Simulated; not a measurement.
# RbCl (001) on Ta(100): work function and capacitance, part 2 of 5

How does RbCl (001) on Ta(100) act as a gate dielectric or work-function layer?

Plane-wave DFT, PBE-D3(BJ), built-in PAW.

So far, work function, upper face (eV): step 2 (the bare metal) 3.78.

### Step 3. Film on the metal, relaxed, 12 atoms, units 1

System of this step: 1 unit of RbCl (001) on Ta(100). The cell holds 12 atoms: 10 Ta, 1 Rb and 1 Cl. Cell: a = 4.653 Å, b = 4.653 Å, c = 28.747 Å, α = 90.0°, β = 90.0°, γ = 90.0°. Regions: metal, 10 atoms (10 Ta); film, 2 atoms (1 Rb and 1 Cl). Vacuum lies along c.

The structure is relaxed first, because levels and dipoles at a surface follow the positions of the outer atoms.

The input, input.yaml:

```yaml
crystal:
  lattice:
    - [4.65276262, 0.0, 0.0]
    - [0.0, 4.65276262, 0.0]
    - [0.0, 0.0, 28.7471750054]
  atoms:
    - { symbol: Ta, position: [0.0, 0.0, 0.3130742411] }
    - { symbol: Ta, position: [0.5, 0.5, 0.3130742411] }
    - { symbol: Ta, position: [0.0, 0.5, 0.3709249256] }
    - { symbol: Ta, position: [0.5, 0.0, 0.3709249256] }
    - { symbol: Ta, position: [0.0, 0.0, 0.4287756101] }
    - { symbol: Ta, position: [0.5, 0.5, 0.4287756101] }
    - { symbol: Ta, position: [0.0, 0.5, 0.4866262946] }
    - { symbol: Ta, position: [0.5, 0.0, 0.4866262946] }
    - { symbol: Ta, position: [0.0, 0.0, 0.5444769791] }
    - { symbol: Ta, position: [0.5, 0.5, 0.5444769791] }
    - { symbol: Rb, position: [0.0, 0.0, 0.6869257589] }
    - { symbol: Cl, position: [0.5, 0.5, 0.6869257589] }
kpoints:
  mp_grid: { grid: [8, 8, 1] }
hamiltonian:
  xc: pbe
  dispersion: d3bj
scf:
  occupations: { method: fermi_dirac, width: 0.1 }
  convergence: { dr2_threshold: 1.0e-09 }
efield:
  axis: 3
  dipole_correction: true
  ramp_position: 0.97
  ramp_width: 0.06
relax:
  f_tol: 0.01
  max_steps: 90
  constraints: [{ sites: [0, 1, 2, 3] }]
output:
  write_potential: true
  write_density: true
  volumetric_format: npy
```

Started as:

```sh
$ dft run input.yaml --threads 4 --pin off --max-ram 12288MiB --backend cpu --events-out ev --progress --plain --runs-dir out
```

Numbers of over 12 decimals in the logs are rounded to 6 here.

The log of the run:

```text
[...]
Crystal: 12 atoms, lattice volume = 622.325 Å³
Basis set: ecut = 420 eV, 12089 PW (Γ), exchange–correlation on 64×64×400 points (8 copies of the dense FFT grid, shifted against one another)
Bands: 88, of which v1, the nominal top of the filled ones, is band 73 counted from 1 (72 counted from 0)
Symmetry: 8 space group operations
[...]
k-points: 15 of 64
[...]
SCF iter   1: F=—  HF=-103670.952815 eV  |F-HF|=—  |Δ(HF+E_count)|=         —  Δρ=7.84e-3  dr2=5.79e0  ethr=1.77e-3  p=0.071 e·Å  D=2.05e-2 V/Å  ΔV_dip=-0.59 eV  dr2_dipole=2.37e-1  V_vac-E_F(+/−)=3.46/4.05 eV  ⟨swp⟩=9.3  Hψ=5644  notcnv=0
[...]
SCF iter  11: F=-103670.728565 eV  HF=-103670.728565 eV  |F-HF|=5.82e-10  |Δ(HF+E_count)|=   3.00e-9  Δρ=1.31e-7  dr2=2.87e-10  ethr=1.00e-12  p=0.061 e·Å  D=1.77e-2 V/Å  ΔV_dip=-0.51 eV  dr2_dipole=2.71e-13  V_vac-E_F(+/−)=3.48/3.99 eV  ⟨swp⟩=9.5  Hψ=8461  notcnv=0
SCF 1 converged in 11 iterations: F = -103670.728565 eV  dr2 = 2.87e-10
[...]
relax step   1: F+E_penalty+E_count = -103670.72856480 eV  Δ(F+E_penalty+E_count) = +0.000e0 eV  max|allowed force component| = 1.524e0 eV/Å  Δτ_max = 0.0000 Å  (11 SCF iters, accepted)
[...]
SCF iter   1: F=—  HF=-103671.353493 eV  |F-HF|=—  |Δ(HF+E_count)|=         —  Δρ=1.20e-2  dr2=7.79e0  ethr=3.10e-3  p=0.061 e·Å  D=1.77e-2 V/Å  ΔV_dip=-0.51 eV  dr2_dipole=1.03e0  V_vac-E_F(+/−)=3.57/4.08 eV  ⟨swp⟩=6.4  Hψ=3392  notcnv=0
[...]
SCF iter  11: F=-103670.925042 eV  HF=-103670.925042 eV  |F-HF|=3.20e-9  |Δ(HF+E_count)|=   8.66e-9  Δρ=3.30e-7  dr2=6.53e-10  ethr=1.00e-12  p=0.087 e·Å  D=2.53e-2 V/Å  ΔV_dip=-0.73 eV  dr2_dipole=2.14e-13  V_vac-E_F(+/−)=3.27/4.00 eV  ⟨swp⟩=7.5  Hψ=8992  notcnv=0
SCF 2 converged in 11 iterations: F = -103670.925042 eV  dr2 = 6.53e-10
[...]
relax step   2: F+E_penalty+E_count = -103670.92504176 eV  Δ(F+E_penalty+E_count) = -1.965e-1 eV  max|allowed force component| = 1.183e0 eV/Å  Δτ_max = 0.1948 Å  (11 SCF iters, accepted)
SCF iter   1: F=—  HF=-103671.309091 eV  |F-HF|=—  |Δ(HF+E_count)|=         —  Δρ=8.78e-3  dr2=5.99e0  ethr=3.10e-3  p=0.087 e·Å  D=2.53e-2 V/Å  ΔV_dip=-0.73 eV  dr2_dipole=1.11e0  V_vac-E_F(+/−)=3.26/3.98 eV  ⟨swp⟩=5.7  Hψ=2913  notcnv=0
[...]
SCF iter  11: F=-103671.075193 eV  HF=-103671.075193 eV  |F-HF|=3.93e-10  |Δ(HF+E_count)|=   3.89e-9  Δρ=1.60e-7  dr2=7.54e-10  ethr=1.00e-12  p=0.097 e·Å  D=2.81e-2 V/Å  ΔV_dip=-0.81 eV  dr2_dipole=2.12e-10  V_vac-E_F(+/−)=3.19/4.00 eV  ⟨swp⟩=7.4  Hψ=8778  notcnv=0
SCF 3 converged in 11 iterations: F = -103671.075193 eV  dr2 = 7.54e-10
relax step   3: F+E_penalty+E_count = -103671.07519252 eV  Δ(F+E_penalty+E_count) = -1.502e-1 eV  max|allowed force component| = 1.677e-1 eV/Å  Δτ_max = 0.1947 Å  (11 SCF iters, accepted)
[... from here on, the SCF cycles and remarks between the steps are left out ...]
relax step   4: F+E_penalty+E_count = -103671.12826528 eV  Δ(F+E_penalty+E_count) = -5.307e-2 eV  max|allowed force component| = 1.810e-1 eV/Å  Δτ_max = 0.1949 Å  (9 SCF iters, accepted)
relax step   5: F+E_penalty+E_count = -103671.18119185 eV  Δ(F+E_penalty+E_count) = -5.293e-2 eV  max|allowed force component| = 1.960e-1 eV/Å  Δτ_max = 0.1950 Å  (9 SCF iters, accepted)
relax step   6: F+E_penalty+E_count = -103671.23832091 eV  Δ(F+E_penalty+E_count) = -5.713e-2 eV  max|allowed force component| = 2.198e-1 eV/Å  Δτ_max = 0.1950 Å  (9 SCF iters, accepted)
relax step   7: F+E_penalty+E_count = -103671.30060676 eV  Δ(F+E_penalty+E_count) = -6.229e-2 eV  max|allowed force component| = 2.476e-1 eV/Å  Δτ_max = 0.1968 Å  (9 SCF iters, accepted)
relax step   8: F+E_penalty+E_count = -103671.35958119 eV  Δ(F+E_penalty+E_count) = -5.897e-2 eV  max|allowed force component| = 2.364e-1 eV/Å  Δτ_max = 0.1917 Å  (10 SCF iters, accepted)
relax step   9: F+E_penalty+E_count = -103671.40114891 eV  Δ(F+E_penalty+E_count) = -4.157e-2 eV  max|allowed force component| = 1.078e-1 eV/Å  Δτ_max = 0.1965 Å  (11 SCF iters, accepted)
relax step  10: F+E_penalty+E_count = -103671.40438552 eV  Δ(F+E_penalty+E_count) = -3.237e-3 eV  max|allowed force component| = 9.420e-2 eV/Å  Δτ_max = 0.1313 Å  (11 SCF iters, accepted)
relax step  11: F+E_penalty+E_count = -103671.40783622 eV  Δ(F+E_penalty+E_count) = -3.451e-3 eV  max|allowed force component| = 2.702e-2 eV/Å  Δτ_max = 0.0645 Å  (10 SCF iters, accepted)
relax step  12: F+E_penalty+E_count = -103671.40790149 eV  Δ(F+E_penalty+E_count) = -6.526e-5 eV  max|allowed force component| = 2.361e-2 eV/Å  Δτ_max = 0.0081 Å  (9 SCF iters, accepted)
SCF iter   1: F=—  HF=-103671.407869 eV  |F-HF|=—  |Δ(HF+E_count)|=         —  Δρ=1.65e-4  dr2=1.02e-3  ethr=1.12e-5  p=0.275 e·Å  D=8.00e-2 V/Å  ΔV_dip=-2.30 eV  dr2_dipole=3.64e-5  V_vac-E_F(+/−)=1.71/4.01 eV  ⟨swp⟩=2.0  Hψ=1842  notcnv=0
[...]
SCF iter   8: F=-103671.407965 eV  HF=-103671.407965 eV  |F-HF|=2.62e-10  |Δ(HF+E_count)|=  1.02e-10  Δρ=1.35e-7  dr2=3.75e-10  ethr=1.00e-12  p=0.276 e·Å  D=8.02e-2 V/Å  ΔV_dip=-2.30 eV  dr2_dipole=2.04e-11  V_vac-E_F(+/−)=1.70/4.01 eV  ⟨swp⟩=10.3  Hψ=8698  notcnv=0
SCF 13 converged in 8 iterations: F = -103671.407965 eV  dr2 = 3.75e-10
relax step  13: F+E_penalty+E_count = -103671.40796497 eV  Δ(F+E_penalty+E_count) = -6.349e-5 eV  max|allowed force component| = 3.026e-3 eV/Å  Δτ_max = 0.0044 Å  (8 SCF iters, accepted)
NSCF: frozen V_eff on 15 k-points
[...]
SCF converged after 8 iterations
Free energy (F): -103671.407965 eV
[...]
Internal energy: -103671.059743 eV  (E = F + TS)
E sigma→0 (E₀):  -103671.233854 eV
Entropy (-TS):   -0.348222 eV (-29.018 meV/atom)
Fermi energy:    4.534148 eV
Dipole field:    D = 0.080163 V/Å  (p = 0.275695 e·Å, saw-weighted, corrected)
Work function:   Φ+ = 1.7010 eV   Φ− = 4.0055 eV
[...]
--- Forces (eV/Å), atoms counted from 1 ---
  atom   1  Ta    -0.00000000     0.00000000     1.43936921
  atom   2  Ta     0.00000000     0.00000000     1.38809422
  atom   3  Ta     0.00000000     0.00000000    -1.41325460
  atom   4  Ta     0.00000000     0.00000000    -1.41325460
  atom   5  Ta     0.00000000     0.00000000     0.00014235
  atom   6  Ta     0.00000000     0.00000000    -0.00045588
  atom   7  Ta     0.00000000     0.00000000     0.00106799
  atom   8  Ta    -0.00000000     0.00000000     0.00106799
  atom   9  Ta     0.00000000     0.00000000    -0.00302604
  atom  10  Ta     0.00000000     0.00000000    -0.00011859
  atom  11  Rb     0.00000000     0.00000000     0.00016090
  atom  12  Cl     0.00000000     0.00000000     0.00019207
  max |Σ_I F_I| component: 1.50e-5 eV/Å
--- Band table (eV; the first three rows and the last of 15) ---
  k-point 0: bands = [... 69 lower, 4.4601, 4.4651, 4.9924, 4.9924, 5.0916, 5.2167, 5.2167, 5.4177, ... 11 higher]
  k-point 1: bands = [... 69 lower, 4.3293, 4.4655, 4.6898, 4.7419, 4.9636, 5.0934, 5.2334, 5.3416, ... 11 higher]
  k-point 2: bands = [... 69 lower, 3.9325, 4.1745, 4.2523, 4.5490, 4.7983, 4.9962, 5.0847, 5.1067, ... 11 higher]
  k-point 14: bands = [... 69 lower, 4.1213, 4.1213, 4.1547, 4.3084, 4.3292, 4.9764, 4.9764, 5.3988, ... 11 higher]
--- Relaxed structure (13 steps of the walk, 13 accepted, 0 SCFs on fresh bases) ---
  F+E_penalty+E_count = -103671.40796497 eV   max|allowed force component| = 3.026e-3 eV/Å
  atoms:
    - { symbol: Ta, position: [0.0, 0.0, 0.3130742411] }
    - { symbol: Ta, position: [0.5, 0.5, 0.3130742411] }
    - { symbol: Ta, position: [0.0, 0.5, 0.3709249256] }
    - { symbol: Ta, position: [0.5, 0.0, 0.3709249256] }
    - { symbol: Ta, position: [0, 0.0, 0.428705] }
    - { symbol: Ta, position: [0.5, 0.5, 0.427904] }
    - { symbol: Ta, position: [0, 0.5, 0.487106] }
    - { symbol: Ta, position: [0.5, 0.0, 0.487106] }
    - { symbol: Ta, position: [0, 0.0, 0.533392] }
    - { symbol: Ta, position: [0.5, 0.5, 0.541490] }
    - { symbol: Rb, position: [0, 0.0, 0.650957] }
    - { symbol: Cl, position: [0.5, 0.5, 0.635152] }
```

Wall time 5.7 min (4 threads of Arm Neoverse V1, shared host); peak memory 1.6 GiB; 22 min of CPU time.

Relaxation path:

| step | energy less that of the first step (eV) | largest force component (eV/Å) |
| --- | --- | --- |
| 1 | 0.0000 | 1.5239 |
| 2 | -0.1965 | 1.1827 |
| 3 | -0.3466 | 0.1677 |
| 4 | -0.3997 | 0.1810 |
| 5 | -0.4526 | 0.1960 |
| 6 | -0.5098 | 0.2198 |
| 7 | -0.5720 | 0.2476 |
| 8 | -0.6310 | 0.2364 |
| 9 | -0.6726 | 0.1078 |
| 10 | -0.6758 | 0.0942 |
| 11 | -0.6793 | 0.0270 |
| 12 | -0.6793 | 0.0236 |
| 13 | -0.6794 | 0.0030 |

The run keeps the 8 symmetry operations that it works with, so distortions that break them were not tested.

The atoms that moved most (Å):

| atom | dx | dy | dz | length |
| --- | --- | --- | --- | --- |
| Cl12 | 0.000 | 0.000 | -1.488 | 1.488 |
| Rb11 | 0.000 | 0.000 | -1.034 | 1.034 |
| Ta9 | 0.000 | 0.000 | -0.319 | 0.319 |
| Ta10 | 0.000 | 0.000 | -0.086 | 0.086 |
| Ta6 | 0.000 | 0.000 | -0.025 | 0.025 |
| Ta7 | 0.000 | 0.000 | 0.014 | 0.014 |
| Ta8 | 0.000 | 0.000 | 0.014 | 0.014 |

Final coordinates:

```cif
data_structure
_symmetry_space_group_name_H-M 'P 1'
_symmetry_Int_Tables_number 1
_cell_length_a 4.6528
_cell_length_b 4.6528
_cell_length_c 28.7472
_cell_angle_alpha 90.000
_cell_angle_beta 90.000
_cell_angle_gamma 90.000
_cell_volume 622.32
loop_
_atom_site_label
_atom_site_type_symbol
_atom_site_fract_x
_atom_site_fract_y
_atom_site_fract_z
_atom_site_occupancy
Ta1 Ta 0.00000 0.00000 0.31307 1
Ta2 Ta 0.50000 0.50000 0.31307 1
Ta3 Ta 0.00000 0.50000 0.37092 1
Ta4 Ta 0.50000 0.00000 0.37092 1
Ta5 Ta 0.00000 0.00000 0.42870 1
Ta6 Ta 0.50000 0.50000 0.42790 1
Ta7 Ta 0.00000 0.50000 0.48711 1
Ta8 Ta 0.50000 0.00000 0.48711 1
Ta9 Ta 0.00000 0.00000 0.53339 1
Ta10 Ta 0.50000 0.50000 0.54149 1
Rb11 Rb 0.00000 0.00000 0.65096 1
Cl12 Cl 0.50000 0.50000 0.63515 1
```

This step gave:

```
energy at zero smearing        : -103671.2339 eV
work function, upper face      : 1.701 eV
work function, lower face      : 4.005 eV
dipole along the normal        : 0.2757 e·Å
step between the vacuum levels : -2.304 eV
```

Running mean over 1.663 and then 3.29 Å of the planar mean; the ramp of the sawtooth is left out. Table of electron's electrostatic potential energy less the Fermi level by z:

| z (Å) | electron's electrostatic potential energy less the Fermi level (eV) |
| --- | --- |
| 4 | 4.00 |
| 5 | 3.94 |
| 6 | 3.45 |
| 7 | 0.997 |
| 8 | -3.19 |
| 9 | -7.26 |
| 10 | -9.90 |
| 11 | -10.3 |
| 12 | -10.2 |
| 13 | -10.5 |
| 14 | -10.8 |
| 15 | -9.46 |
| 16 | -6.48 |
| 17 | -4.77 |
| 18 | -4.11 |
| 19 | -3.74 |
| 20 | -1.98 |
| 21 | 0.626 |
| 22 | 1.49 |
| 23 | 1.63 |
| 24 | 1.68 |
| 25 | 1.69 |

The relaxation took 13 steps and lowered the energy by 0.68 eV; the largest force on the free atoms ends at 0.0030 eV/Å.

The work function is now 1.70 eV, -2.08 eV from the bare metal.

### Step 4. Single point, 12 atoms, units 1, field 0.1 V/Å

A sawtooth potential applies the field, turning back in the middle of the vacuum. With the dipole correction the typed value is the field outside the slab. The induced dipole is small, so the SCF threshold is tight.

The input, input.yaml:

```yaml
crystal:
  lattice:
    - [4.65276262, 0.0, 0.0]
    - [0.0, 4.65276262, 0.0]
    - [0.0, 0.0, 28.7471750054]
  atoms:
    - { symbol: Ta, position: [0.0, 0.0, 0.3130742411] }
    - { symbol: Ta, position: [0.5, 0.5, 0.3130742411] }
    - { symbol: Ta, position: [0.0, 0.5, 0.3709249256] }
    - { symbol: Ta, position: [0.5, 0.0, 0.3709249256] }
    - { symbol: Ta, position: [0.0, 0.0, 0.4287046607] }
    - { symbol: Ta, position: [0.5, 0.5, 0.4279036848] }
    - { symbol: Ta, position: [0.0, 0.5, 0.487105825] }
    - { symbol: Ta, position: [0.5, 0.0, 0.487105825] }
    - { symbol: Ta, position: [0.0, 0.0, 0.5333917618] }
    - { symbol: Ta, position: [0.5, 0.5, 0.5414898085] }
    - { symbol: Rb, position: [0.0, 0.0, 0.6509568513] }
    - { symbol: Cl, position: [0.5, 0.5, 0.6351521459] }
kpoints:
  mp_grid: { grid: [8, 8, 1] }
hamiltonian:
  xc: pbe
  dispersion: d3bj
scf:
  occupations: { method: fermi_dirac, width: 0.1 }
  convergence: { dr2_threshold: 1.0e-10 }
efield:
  axis: 3
  dipole_correction: true
  ramp_position: 0.9606
  ramp_width: 0.0603
  amplitude: 0.1
output:
  write_potential: true
  write_density: true
  volumetric_format: npy
```

The log of the run:

```text
[...]
Crystal: 12 atoms, lattice volume = 622.325 Å³
Basis set: ecut = 420 eV, 12089 PW (Γ)
Bands: 88, of which v1, the nominal top of the filled ones, is band 73 counted from 1 (72 counted from 0)
Symmetry: 8 space group operations
[...]
k-points: 15 of 64
[...]
SCF iter   1: F=—  HF=-103682.258150 eV  |F-HF|=—  |Δ(HF+E_count)|=         —  Δρ=4.11e-2  dr2=1.29e2  ethr=3.10e-3  p=0.154 e·Å  D=4.46e-2 V/Å  ΔV_dip=-1.28 eV  dr2_dipole=1.84e0  V_vac-E_F(+/−)=8.03/6.67 eV  ⟨swp⟩=11.0  Hψ=6911  notcnv=0
[...]
SCF iter  21: F=-103671.444903 eV  HF=-103671.444903 eV  |F-HF|=2.91e-11  |Δ(HF+E_count)|=  8.73e-11  Δρ=3.69e-8  dr2=2.12e-11  ethr=1.00e-12  p=0.460 e·Å  D=1.34e-1 V/Å  ΔV_dip=-3.85 eV  dr2_dipole=3.13e-12  V_vac-E_F(+/−)=2.19/3.40 eV  ⟨swp⟩=18.9  Hψ=6584  notcnv=0
SCF 1 converged in 21 iterations: F = -103671.444903 eV  dr2 = 2.12e-11
[...]
SCF converged after 21 iterations
Free energy (F): -103671.444903 eV
[...]
Internal energy: -103671.098077 eV  (E = F + TS)
E sigma→0 (E₀):  -103671.271490 eV
Entropy (-TS):   -0.346825 eV (-28.902 meV/atom)
Fermi energy:    4.528022 eV
Dipole field:    D = 0.133765 V/Å  (p = 0.460041 e·Å, saw-weighted, corrected)
Work function:   not extracted (applied field tilts the vacuum); planar V_es + V_field profile in the machine report
[...]
--- Band table (eV; the first three rows and the last of 15) ---
  k-point 0: bands = [... 69 lower, 4.4535, 4.4535, 4.9861, 4.9861, 5.0853, 5.2105, 5.2105, 5.5162, ... 11 higher]
  k-point 1: bands = [... 69 lower, 4.3228, 4.4652, 4.6933, 4.7355, 4.9561, 5.0875, 5.2335, 5.3352, ... 11 higher]
  k-point 2: bands = [... 69 lower, 3.9260, 4.1631, 4.2458, 4.5407, 4.8046, 4.9905, 5.0890, 5.1002, ... 11 higher]
  k-point 14: bands = [... 69 lower, 4.1145, 4.1145, 4.1485, 4.3011, 4.3230, 4.9680, 4.9680, 5.3925, ... 11 higher]
```

It took 92 s on 4 threads; peak memory 1.8 GiB; 6 min of CPU time.

Numbers from this step:

* energy at zero smearing: -103671.2715 eV
* dipole along the normal: 0.4600 e·Å

The dipole is 0.460 e·Å.

### Step 5. Single point, 12 atoms, units 1, field -0.1 V/Å

input.yaml, as its differences from that of step 4:

```diff
@@ -31,3 +31,3 @@
   ramp_width: 0.0603
-  amplitude: 0.1
+  amplitude: -0.1
 output:
```

The log of the run:

```text
[...]
Crystal: 12 atoms, lattice volume = 622.325 Å³
Basis set: ecut = 420 eV, 12089 PW (Γ)
Bands: 88, of which v1, the nominal top of the filled ones, is band 73 counted from 1 (72 counted from 0)
Symmetry: 8 space group operations
[...]
k-points: 15 of 64
[...]
SCF iter   1: F=—  HF=-103682.321773 eV  |F-HF|=—  |Δ(HF+E_count)|=         —  Δρ=4.11e-2  dr2=1.30e2  ethr=3.10e-3  p=-0.154 e·Å  D=-4.46e-2 V/Å  ΔV_dip=1.28 eV  dr2_dipole=1.62e0  V_vac-E_F(+/−)=6.62/7.98 eV  ⟨swp⟩=10.9  Hψ=6889  notcnv=0
[...]
SCF iter  23: F=-103671.390106 eV  HF=-103671.390106 eV  |F-HF|=4.37e-11  |Δ(HF+E_count)|=  1.46e-11  Δρ=2.48e-8  dr2=1.17e-11  ethr=1.00e-12  p=0.083 e·Å  D=2.40e-2 V/Å  ΔV_dip=-0.69 eV  dr2_dipole=5.01e-12  V_vac-E_F(+/−)=1.23/4.56 eV  ⟨swp⟩=16.3  Hψ=6559  notcnv=0
SCF 1 converged in 23 iterations: F = -103671.390106 eV  dr2 = 1.17e-11
[...]
SCF converged after 23 iterations
Free energy (F): -103671.390106 eV
[...]
Internal energy: -103671.040295 eV  (E = F + TS)
E sigma→0 (E₀):  -103671.215201 eV
Entropy (-TS):   -0.349811 eV (-29.151 meV/atom)
Fermi energy:    4.479201 eV
Dipole field:    D = 0.024035 V/Å  (p = 0.082661 e·Å, saw-weighted, corrected)
Work function:   not extracted (applied field tilts the vacuum); planar V_es + V_field profile in the machine report
[...]
--- Band table (eV; the first three rows and the last of 15) ---
  k-point 0: bands = [... 69 lower, 4.4055, 4.4257, 4.9376, 4.9376, 5.0368, 5.1618, 5.1618, 5.2431, ... 11 higher]
  k-point 1: bands = [... 69 lower, 4.2747, 4.4080, 4.6257, 4.6873, 4.9099, 5.0381, 5.1628, 5.2722, ... 11 higher]
  k-point 2: bands = [... 69 lower, 3.8779, 4.1247, 4.1976, 4.4962, 4.7303, 4.9408, 5.0164, 5.0518, ... 11 higher]
  k-point 14: bands = [... 69 lower, 4.0670, 4.0670, 4.0996, 4.2547, 4.2742, 4.9239, 4.9239, 5.3440, ... 11 higher]
```

Run time: 99 s. Hardware: 4 threads; peak memory 1.8 GiB; 6.5 min of CPU time.

This step gave:

```yaml
energy_at_zero_smearing: -103671.2152 eV
dipole_along_the_normal: 0.08266 e·Å
```

The dipole is 0.0827 e·Å.

[end of part 2 of 5]

[Logs are printed without paths, hosts, clocks, repeated set-up lines and the standing remarks that a program may print on its own settings, such as how far it seeks lower states.]

[Hosts, paths, dates, database ids (printed as entryN), source tags and the programs' standing remarks are cut or masked in the printed files.]

[Maps of the electrostatic potential energy from the program leave out the sawtooth potential of an applied field or a dipole correction, so their vacuum need not be flat; planar profiles and work functions include it.]
